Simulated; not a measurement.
## From LDA to G0W0: CdF2 (fluorite (111) film, 1 layers)

How far does one-shot GW move the LDA gap of CdF2 (fluorite (111) film, 1 layers)?

Main program and level: unnamed code; LDA, then G0W0 on it, plane waves, PAW.

## (1) The starting structure

The cell holds 3 atoms: 2 F and 1 Cd. Its edges and angles: a = 3.810 Å, b = 3.810 Å, c = 30.300 Å, α = 90.0°, β = 90.0°, γ = 120.0°. It derives from CdF2. Vacuum lies along c.

The start is a generated structure, not a measured one. The default PAW set here is soft_2. Its files were made with PBE. The Coulomb interaction is cut off across the vacuum.

## (2) Relaxation

A relaxation at this level of theory: leftover forces would pass straight into the levels.

This step: DFT, LDA, plane waves, PAW.

Input file input.yaml:

```yaml
crystal:
  lattice:
    - [3.809891337, 0.0, 0.0]
    - [-1.9049456685, 3.2994626835, 0.0]
    - [0.0, 0.0, 30.3]
  atoms:
    - { symbol: F, position: [0.6666666667, 0.3333333333, 0.4743336366] }
    - { symbol: Cd, position: [0.0, 0.0, 0.5] }
    - { symbol: F, position: [0.3333333333, 0.6666666667, 0.5256663634] }
  periodic: [true, true, false]
kpoints:
  mp_grid: { grid: [6, 6, 1] }
hamiltonian:
  xc: lda
scf:
  occupations: { method: fermi_dirac, width: 0.02 }
relax:
  f_tol: 0.02
  max_steps: 100
```

Started as:

```
> dft run input.yaml --threads 8 --pin off --max-ram 17510MiB --backend cpu --events-out ev --progress --plain --runs-dir out
```

Numbers of over 12 decimals in the logs are rounded to 6 here.

The program printed:

```text
Engine: dft, aarch64-unknown-linux-gnu
Pseudopotentials: kind: paw
Pseudopotential: F, paw, valence charge 7, recommended cutoff 420 eV (normal), F.paw
Pseudopotential: Cd, paw, valence charge 20, recommended cutoff 420 eV (normal), Cd.paw
Functional definition: SPW92
  exchange = slater_x
  correlation = pw_c
Crystal: 3 atoms, lattice volume = 380.889 Å³
Basis set: ecut = 420 eV, 7481 PW (Γ)
Bands: 21, of which v1, the nominal top of the filled ones, is band 17 counted from 1 (16 counted from 0)
Symmetry: 12 space group operations
Space group: P-3m1 (ITA 164), of the structure as read, at distance tolerance 7.2e-5 Å
k-points: 7 of 36
Non-local potential: F, projectors of the file, l = 0: 2, l = 1: 2, l = 2: 1
Non-local potential: Cd, projectors of the file, l = 0: 3, l = 1: 2, l = 2: 2, l = 3: 1
PAW form: soft (Blöchl's): semilocal exchange-correlation on the pseudo side does not see the compensation charge
PAW frozen core: F, regenerated for the run's functional, and the local potential with it (the file was generated under x = pbe(κ = 0.804, μ = 0.219515), c = pbe(β = 0.066725))
PAW frozen core: Cd, regenerated for the run's functional, and the local potential with it (the file was generated under x = pbe(κ = 0.804, μ = 0.219515), c = pbe(β = 0.066725))
PAW one-centre angular grid: F, 110 points (default); XC on 64 Gauss nodes
PAW one-centre angular grid: Cd, 590 points (default); XC on 64 Gauss nodes
Initial density: superposition of atomic densities (neutral atoms: chi_scale 0, normalization atom), corrected by the library's trained network
Initial wavefunctions: pseudopotential atomic-orbital guess
Functional: x = slater, c = lda
SCF iter   1: F=—  HF=-9705.435391 eV  |F-HF|=—  |Δ(HF+E_count)|=         —  Δρ=7.24e-3  dr2=1.50e-1  ethr=1.77e-3  ⟨swp⟩=9.7  Hψ=931  notcnv=0
preconditioner: auto → none  [insulator: Δε(μ)=3.009 eV  Ē_g=13.443 eV  σ=0.020 eV  W_gap=1.00  n_scr=16 (ndim 8)  ℏωp=9.7 eV  f_vac=0.858  D(μ)=0.00/eV (n_scr^D=0)  ε∞_Penn≈1.5]
SCF iter   2: F=—  HF=-9705.405497 eV  |F-HF|=—  |Δ(HF+E_count)|=   2.99e-2  Δρ=4.84e-3  dr2=4.93e-2  ethr=4.41e-4  ⟨swp⟩=3.4  Hψ=352  notcnv=0
SCF iter   3: F=—  HF=-9705.391761 eV  |F-HF|=—  |Δ(HF+E_count)|=   1.37e-2  Δρ=7.46e-4  dr2=1.36e-3  ethr=1.45e-4  ⟨swp⟩=3.0  Hψ=305  notcnv=0
SCF iter   4: F=—  HF=-9705.391645 eV  |F-HF|=—  |Δ(HF+E_count)|=   1.15e-4  Δρ=2.91e-4  dr2=1.15e-4  ethr=4.01e-6  ⟨swp⟩=3.0  Hψ=314  notcnv=0
SCF iter   5: F=—  HF=-9705.391776 eV  |F-HF|=—  |Δ(HF+E_count)|=   1.30e-4  Δρ=2.32e-5  dr2=1.01e-6  ethr=3.38e-7  ⟨swp⟩=4.3  Hψ=354  notcnv=0
SCF iter   6: F=-9705.391783 eV  HF=-9705.391782 eV  |F-HF|=4.73e-7  |Δ(HF+E_count)|=   6.49e-6  Δρ=6.89e-6  dr2=9.41e-8  ethr=2.98e-9  ⟨swp⟩=5.3  Hψ=566  notcnv=0
SCF 1 converged in 6 iterations: F = -9705.391783 eV  dr2 = 9.41e-8
  greatest PAW one-centre occupation: 1.000 electrons in one spin orbital (limit 2), on the Cd atom at site 1 (counted from 0), in its partial waves of l = 0
relax step   1: F+E_penalty+E_count = -9705.39178285 eV  Δ(F+E_penalty+E_count) = +0.000e0 eV  max|allowed force component| = 2.222e-1 eV/Å  Δτ_max = 0.0000 Å  (6 SCF iters, dr2 threshold 1.00e-5 eV, accepted)
[...]
relax step   2: F+E_penalty+E_count = -9705.40338063 eV  Δ(F+E_penalty+E_count) = -1.160e-2 eV  max|allowed force component| = 3.110e-2 eV/Å  Δτ_max = 0.0611 Å  (5 SCF iters, dr2 threshold 3.09e-6 eV, accepted)
[...]
relax step   3: F+E_penalty+E_count = -9705.40361324 eV  Δ(F+E_penalty+E_count) = -2.326e-4 eV  max|allowed force component| = 1.330e-3 eV/Å  Δτ_max = 0.0072 Å  (5 SCF iters, accepted)
SCF converged after 5 iterations
Free energy (F): -9705.403613 eV
Harris-Foulkes:  -9705.403613 eV  (|F-HF|=4.46e-8)
Internal energy: -9705.403613 eV  (E = F + TS)
E sigma→0 (E₀):  -9705.403613 eV
Fermi energy:    -6.614134 eV
--- Per-component energies (eV) ---
  E_band       = -978.698949
  E_kinetic    = 911.199464
  E_local      = -61243.291847  (includes V_loc(G=0)·N_el)
  E_nonlocal   = 195.355476
  E_hartree    = 30128.168357
  E_xc         = -328.064599
  E_vxc        = -418.825333  (∫ρ·V_xc dr)
  E_paw        = -4324.724602  (= ΣΔE_a)
  E_vpaw       = -679.471972  (= ΣTr[D̂ρ^β])
  E_aug_tail   = 0.004054  (compensation charges beyond the density's cutoff)
  E_ewald      = 24954.957011
  E_core_change = 0.993072  (= ΣΔE_core)
  E_smearing   = -0.000000  (= −TS)
  E_closure    = -0.000000  (closes the sum)
  Σ components = -9705.403613   (vs F -9705.403613, Δ=0.00e0)
--- Forces (eV/Å), atoms counted from 1 ---
  atom   1  F      0.00000000     0.00000000    -0.00132957
  atom   2  Cd     0.00000000    -0.00000000     0.00000000
  atom   3  F      0.00000000    -0.00000000     0.00132957
  max |Σ_I F_I| component: 4.21e-30 eV/Å
--- Relaxed structure (3 steps of the walk, 3 accepted, 0 SCFs on fresh bases) ---
  F+E_penalty+E_count = -9705.40361324 eV   max|allowed force component| = 1.330e-3 eV/Å
  cell:  # Å, volume = 380.8890 Å³
    - [3.809891, 0.0, 0.0]
    - [-1.904946, 3.299463, 0.0]
    - [0.0, 0.0, 30.3]
  atoms:
    - { symbol: F, position: [0.666667, 0.333333, 0.476110] }
    - { symbol: Cd, position: [0, 0, 0.500000] }
    - { symbol: F, position: [0.333333, 0.666667, 0.523890] }
```

Wall time 1.2 s (8 threads of Arm Neoverse V1, shared host); peak memory 0.58 GiB.

Step by step:

```tsv
step	energy less that of the first step (eV)	largest force component (eV/Å)
1	0.0000	0.2222
2	-0.0116	0.0311
3	-0.0118	0.0013
```

Forces are held to the 12 operations that the run works with; a distortion that breaks them can't arise in this run.

The atoms that moved most (Å):

```tsv
atom	dx	dy	dz	length
F3	0.000	0.000	-0.054	0.054
F1	0.000	0.000	0.054	0.054
```

Final coordinates:

```xyz
3
Lattice="3.8099 0.0000 0.0000 -1.9049 3.2995 0.0000 0.0000 0.0000 30.3000" Properties=species:S:1:pos:R:3
F     1.9049    1.0998   14.4261
Cd    0.0000    0.0000   15.1500
F     0.0000    2.1996   15.8739
```

## (3) Bands along the symmetry lines

Levels along a band path, at the cheap level, show where the edges lie and whether the meshes to come will hold them.

The cell differs from the one that the last finished run ended in (c 30.300 → 26.100 Å).

Input file input.yaml:

```yaml
crystal:
  lattice:
    - [3.809891337, 0.0, 0.0]
    - [-1.9049456685, 3.2994626835, 0.0]
    - [0.0, 0.0, 26.1]
  atoms:
    - { symbol: F, position: [0.6666666667, 0.3333333333, 0.4722661405] }
    - { symbol: Cd, position: [0.0, 0.0, 0.5] }
    - { symbol: F, position: [0.3333333333, 0.6666666667, 0.5277338595] }
  periodic: [true, true, false]
kpoints:
  mp_grid: { grid: [6, 6, 1] }
  band_path:
    path:
      - [0, 0, 0]
      - [0.5, 0, 0]
      - [0.3333333333333, 0.3333333333333, 0]
      - [0, 0, 0]
    npoints: 10
hamiltonian:
  xc: lda
scf:
  occupations: { method: fermi_dirac, width: 0.02 }
  n_extra_bands: 5
output:
  eigenvalues: true
  forces: true
  stress: true
  write_density: true
  write_potential: true
  elf: true
  volumetric_format: npy
```

The program printed:

```text
[...]
Crystal: 3 atoms, lattice volume = 328.093 Å³
Basis set: ecut = 420 eV, 6411 PW (Γ)
Bands: 22, of which v1, the nominal top of the filled ones, is band 17 counted from 1 (16 counted from 0)
Symmetry: 12 space group operations
[...]
k-points: 7 of 36
[...]
SCF iter   1: F=—  HF=-9705.445763 eV  |F-HF|=—  |Δ(HF+E_count)|=         —  Δρ=7.64e-3  dr2=1.43e-1  ethr=1.77e-3  ⟨swp⟩=9.4  Hψ=958  notcnv=0
[...]
SCF iter   7: F=-9705.403525 eV  HF=-9705.403525 eV  |F-HF|=2.72e-9  |Δ(HF+E_count)|=   5.31e-7  Δρ=2.84e-6  dr2=1.51e-8  ethr=2.94e-10  ⟨swp⟩=21.9  Hψ=1427  notcnv=0
SCF 1 converged in 7 iterations: F = -9705.403525 eV  dr2 = 1.51e-8
[...]
NSCF: frozen V_eff on 31 k-points
WARN: The output density's exchange-correlation potential varies sharply where the density is thin. Do not read a vacuum level from v_tot or v_xc, or from such a field of the output density. On a cell that repeats whose density bears no net charge and no dipole along the vacuum's axis use v_es (v_loc + v_h of the components); under efield.dipole_correction with no amplitude use v_es + v_field, which holds any externa [...]
SCF converged after 7 iterations
Free energy (F): -9705.403525 eV
[...]
Internal energy: -9705.403525 eV  (E = F + TS)
E sigma→0 (E₀):  -9705.403525 eV
Fermi energy:    -6.614047 eV
[...]
--- Forces (eV/Å), atoms counted from 1 ---
  atom   1  F      0.00000000    -0.00000000     0.00054064
  atom   2  Cd     0.00000000     0.00000000     0.00000000
  atom   3  F     -0.00000000     0.00000000    -0.00054064
  max |Σ_I F_I| component: 2.10e-28 eV/Å
--- 2D stress c σ (N/m, compression-positive) ---
       -5.570305       0.000000       0.000000
        0.000000      -5.570305       0.000000
        0.000000       0.000000       0.000000
  P = ½ c Tr σ = -5.5703 N/m
--- Band table (eV; the first three rows and the last of 7) ---
  k-point 0: bands = [... 13 lower, -9.3790, -9.2024, -8.5598, -8.5598, -5.0032, -1.5641 (-1.5641°), -0.0016 (-0.0485°?), 0.2597, ... 1 higher]
  k-point 1: bands = [... 13 lower, -9.4030, -9.0677, -8.5949, -8.4600, -4.3045, -1.2498 (-1.2498°), 0.3559 (0.3181°?), 0.6383, ... 1 higher]
  k-point 2: bands = [... 13 lower, -9.9607, -8.8171, -8.7525, -8.3120, -2.8591, -0.4070 (-0.4069°), 1.1903 (1.1876°), 1.7517, ... 1 higher]
  k-point 6: bands = [... 13 lower, -10.1296, -9.2933, -8.5332, -8.5332, -1.6811, 0.8055, 2.2570, 2.2570, ... 1 higher]
  ° read free of the cell's end (the report's vacuum.weakly_bound_levels)
  °? not known for the slab's own: over its row's bound_up_to_ev there, or no deeper under its free states than its continued_xc_part_ev in size
```

The job ended after 1.4 s (8 threads; peak memory 0.58 GiB).

The column dr2 measures how far the density is from self-consistency, as an energy; F and HF (Harris–Foulkes) agree once it is small.

Numbers from this step:

- filled bands: 17
- gap: 3.245 eV
- valence top at: M
- conduction bottom at: Γ
- least direct gap: 3.557 eV
- cell height: 26.10 Å
- thickness between outer atoms: 1.448 Å
- ionisation potential (top face): 8.248 eV
- electron affinity (top face): 5.003 eV

The gap is indirect, with the least direct gap 0.31 eV higher.

The electronic bands at the labelled points (eV, zero at the top of the highest nominally filled band):

```tsv
point	band 14	band 15	band 16	band 17	band 18	band 19	band 20	band 21
Γ	-1.13	-0.95	-0.31	-0.31	3.25	6.68	8.25	8.51
halfway	-1.40	-0.69	-0.42	-0.13	4.64	7.37	9.03	9.36
M	-2.13	-0.59	-0.45	0.00	6.31	8.52	9.18	10.81
halfway	-1.99	-0.75	-0.40	-0.15	6.42	8.77	9.53	11.00
K	-1.88	-1.04	-0.28	-0.28	6.57	9.05	10.51	10.51
halfway	-1.34	-0.64	-0.47	-0.20	5.00	7.60	9.26	9.64
Γ	-1.13	-0.95	-0.31	-0.31	3.25	6.68	8.25	8.51
```

ELF in the ca plane at fractional y = 0.000, with atoms of Cd within 0.2 Å of it. It is the smooth field of the valence electrons, not physical close to the nuclei.

Values, 6 rows by 16 columns, each cell a mean:
```
0.00 0.00 0.00 0.00 0.00 0.00 0.01 0.19 0.59 0.27 0.03 0.00 0.00 0.00 0.00 0.00
0.00 0.00 0.00 0.00 0.00 0.00 0.02 0.08 0.17 0.10 0.03 0.00 0.00 0.00 0.00 0.00
0.00 0.00 0.00 0.00 0.00 0.00 0.05 0.21 0.07 0.20 0.08 0.01 0.00 0.00 0.00 0.00
0.00 0.00 0.00 0.00 0.00 0.00 0.04 0.16 0.07 0.15 0.07 0.00 0.00 0.00 0.00 0.00
0.00 0.00 0.00 0.00 0.00 0.00 0.01 0.09 0.28 0.13 0.02 0.00 0.00 0.00 0.00 0.00
0.00 0.00 0.00 0.00 0.00 0.00 0.02 0.23 0.69 0.32 0.03 0.00 0.00 0.00 0.00 0.00
```
Columns run along c (16.0 Å, from fractional 0.18 to 0.79 of the cell), rows up along a (3.8 Å). Atoms in or near the plane, at fractional coordinates: Cd at (0.50, 0.00).

Valence density in the ca plane at fractional y = 0.000, with atoms of Cd within 0.2 Å of it. It is the smooth field of the valence electrons, not physical close to the nuclei.

Values in e/Å³, 6 rows by 16 columns, each cell a mean:
```
 0  0  0  0  0  0  0  1 10  1  0  0  0  0  0  0
 0  0  0  0  0  0  0  0  1  0  0  0  0  0  0  0
 0  0  0  0  0  0  0  0  0  0  0  0  0  0  0  0
 0  0  0  0  0  0  0  0  0  0  0  0  0  0  0  0
 0  0  0  0  0  0  0  0  2  0  0  0  0  0  0  0
 0  0  0  0  0  0  0  1 14  2  0  0  0  0  0  0
```
Columns run along c (16.0 Å, from fractional 0.18 to 0.79 of the cell), rows up along a (3.8 Å). Atoms in or near the plane, at fractional coordinates: Cd at (0.50, 0.00).

## (4) G0W0 on the 6×6×1 mesh

G0W0 replaces the xc potential by the self-energy, built once from these orbitals. Only a window of levels is corrected, while the sums run over the empty bands that the input names.

This step: G0W0 on LDA, plane waves, PAW.

input.yaml, the sections that differ from step 3:

```yaml
kpoints:
  mp_grid: { grid: [6, 6, 1] }
scf:
  occupations: { method: fixed }
  convergence: { dr2_threshold: 1.0e-10 }
gw:
  n_empty_bands: 390
  ecut_chi: 65.0
  qp_bands: [v2, c2]
  qp_kpoints: band_edges
  screening: { model: contour_deformation }
# crystal, hamiltonian: as in step 3
# output: removed
```

The program printed:

```text
[...]
Crystal: 3 atoms, lattice volume = 328.093 Å³
Basis set: ecut = 420 eV, 6411 PW (Γ)
Bands: 21, of which v1, the nominal top of the filled ones, is band 17 counted from 1 (16 counted from 0)
Symmetry: 12 space group operations
[...]
k-points: 7 of 36
[...]
SCF iter   1: F=—  HF=-9705.446173 eV  |F-HF|=—  |Δ(HF+E_count)|=         —  Δρ=7.75e-3  dr2=1.47e-1  ethr=1.77e-3  ⟨swp⟩=6.3  Hψ=715  notcnv=0  defer=12
[...]
SCF iter   8: F=-9705.403525 eV  HF=-9705.403525 eV  |F-HF|=1.04e-10  |Δ(HF+E_count)|=   8.49e-9  Δρ=1.47e-7  dr2=8.37e-11  ethr=1.00e-12  ⟨swp⟩=13.7  Hψ=982  notcnv=0
SCF 1 converged in 8 iterations: F = -9705.403525 eV  dr2 = 8.37e-11
[...]
G₀W₀ screening: q 1/7
[... further progress lines ...]
SCF converged after 8 iterations
Free energy (F): -9705.403525 eV
[...]
Internal energy: -9705.403525 eV  (E = F + TS)
E sigma→0 (E₀):  -9705.403525 eV
Fermi energy:    -8.248549 eV
[...]
--- Band table (eV; the first three rows and the last of 7) ---
  k-point 0: bands = [... 13 lower, -9.3791, -9.2025, -8.5599, -8.5599, -5.0033, -1.5644 (-1.5644°), -0.0039, 0.2582]
  k-point 1: bands = [... 13 lower, -9.4031, -9.0677, -8.5950, -8.4601, -4.3046, -1.2501 (-1.2501°), 0.3536, 0.6369]
  k-point 2: bands = [... 13 lower, -9.9608, -8.8172, -8.7526, -8.3121, -2.8591, -0.4072 (-0.4072°), 1.1889, 1.7500]
  k-point 6: bands = [... 13 lower, -10.1297, -9.2934, -8.5333, -8.5333, -1.6811, 0.8054, 2.2569, 2.2569]
  ° read free of the cell's end (the report's vacuum.weakly_bound_levels)
--- G₀W₀: contour deformation, 6 samples at zero and on the imaginary axis and 3 off it, 36 q-points, 390 empty bands' worth ---
  eigenvalues of the whole cell's RPA ε∞ on this k-mesh (on a slab, of 1 + 4πα/V) = 1.0758, 1.2887, 1.2887; static W/v taken at q = 0 is 0.857000
  gw.qp_kpoints: band_edges: 7 of 7 stored k-points solved, in 1 pass; an edge of the gap read off the rows below is read off those points alone
  `?` marks the rows in doubt; gw_qp.tsv's column doubts and the gw_qp event give each row's grounds
    ik  band        ε_KS         Σx   Σc(E_QP)       V_xc       Z   E_QP_lin       E_QP  E_QP is
     0    16     -8.5599   -34.0370     5.2003   -27.0065  0.7660   -10.4739   -10.3901  root
     0    17     -8.5599   -34.0370     5.2003   -27.0065  0.7660   -10.4739   -10.3901  root
     0    18     -5.0033    -8.9825    -2.7256   -13.6099  0.8604    -3.0599    -3.1015  root
     0    19     -1.5644    -4.7367    -1.9454    -8.1736  0.8775    -0.0429    -0.0729  root
     1    16     -8.5950   -32.8156     5.3667   -25.6597  0.7564   -10.4683   -10.3841  root
     1    17     -8.4601   -33.4297     5.2088   -26.4448  0.7633   -10.3130   -10.2362  root
     1    18     -4.3046   -10.0169    -2.6587   -14.6597  0.8509    -2.2681    -2.3204  root
     1    19     -1.2501    -4.5512    -2.0354    -8.1017  0.8746     0.2919     0.2650  root
     2    16     -8.7526   -31.5320     5.7220   -24.0139  0.7415   -10.6460   -10.5487  root
     2    17     -8.3121   -33.1135     5.2082   -26.1658  0.7625   -10.1229   -10.0516  root
     2    18     -2.8591   -11.2196    -2.8693   -16.2704  0.8327    -0.5845    -0.6776  root
     2    19     -0.4072    -4.1671    -2.3674    -8.1358  0.8665     1.2314     1.1941  root
     3    16     -8.6992   -31.7376     5.8581   -24.0011  0.7412   -10.6877   -10.5776  root ?
     3    17     -8.2485   -33.1003     5.2060   -26.1616  0.7628   -10.0510    -9.9813  root
     3    18     -1.9364   -12.0976    -3.2013   -17.6733  0.8170     0.5625     0.4379  root ?
     3    19      0.2701    -4.0801    -2.9365    -8.7816  0.8534     2.0900     2.0351  root
     4    16     -8.7144   -32.0059     5.4683   -24.7929  0.7490   -10.5432   -10.4591  root
     4    17     -8.4480   -32.6312     5.3508   -25.4832  0.7577   -10.3283   -10.2452  root
     4    18     -3.2524   -10.9941    -2.7748   -15.8864  0.8377    -1.0489    -1.1349  root
     4    19     -0.6535    -4.2971    -2.2272    -8.0907  0.8703     0.9454     0.9128  root
     5    16     -8.6774   -31.6248     5.8241   -23.9439  0.7415   -10.6399   -10.5342  root ?
     5    17     -8.4086   -32.4131     5.4074   -25.2219  0.7554   -10.2744   -10.1924  root
     5    18     -2.0520   -11.8202    -3.1514   -17.3060  0.8197     0.4022     0.2824  root ?
     5    19      0.2924    -4.2329    -2.6936    -8.6353  0.8581     2.0596     2.0011  root
     6    16     -8.5333   -31.9017     5.7005   -24.3732  0.7460   -10.4567   -10.3613  root
     6    17     -8.5333   -31.9017     5.7005   -24.3732  0.7460   -10.4567   -10.3613  root
     6    18     -1.6811   -11.9597    -3.3481   -17.7119  0.8142     0.8686     0.7229  root ?
     6    19      0.8054    -4.5891    -2.9629    -9.3699  0.8357     2.6691     2.6233  root
```

The job ended after 63 s (8 threads; peak memory 3.4 GiB; 7.8 min of CPU time).

This step gave:

* bands summed: 407
* plane waves in the screening matrix: 425
* q-points in the mesh: 36
* G0W0 gap on the mesh: 6.880 eV
* k of the valence top: 0, -0.5, 0
* k of the conduction bottom: 0, 0, 0
* starting gap on the mesh: 3.245 eV
* Z at the valence top: 0.7628
* Z at the conduction bottom: 0.8604
* least direct G0W0 gap on the computed points: 7.289 eV

The gap on the mesh goes from 3.25 eV to 6.88 eV, a correction of +3.63 eV. Between the two edge states, bare exchange in place of the xc potential would open the gap by 11.57 eV, and correlation takes back 7.93 eV.

[end of part 1 of 2]

[Paths, hosts, dates, memory and timing lines, banners, echoed tables and standing remarks are left out of the program output.]

[Logs are printed without paths, hosts, clocks, repeated set-up lines and the standing remarks that a program may print on its own settings, such as how far it seeks lower states.]

[Runs of the session that timed out or met a known fault of the program may be left out.]

[Cells called generated may have been cut or substituted from an entry of the Crystallography Open Database or the Materials Project.]

[Hosts, paths, dates, database ids (printed as entryN), source tags and the programs' standing remarks are cut or masked in the printed files.]
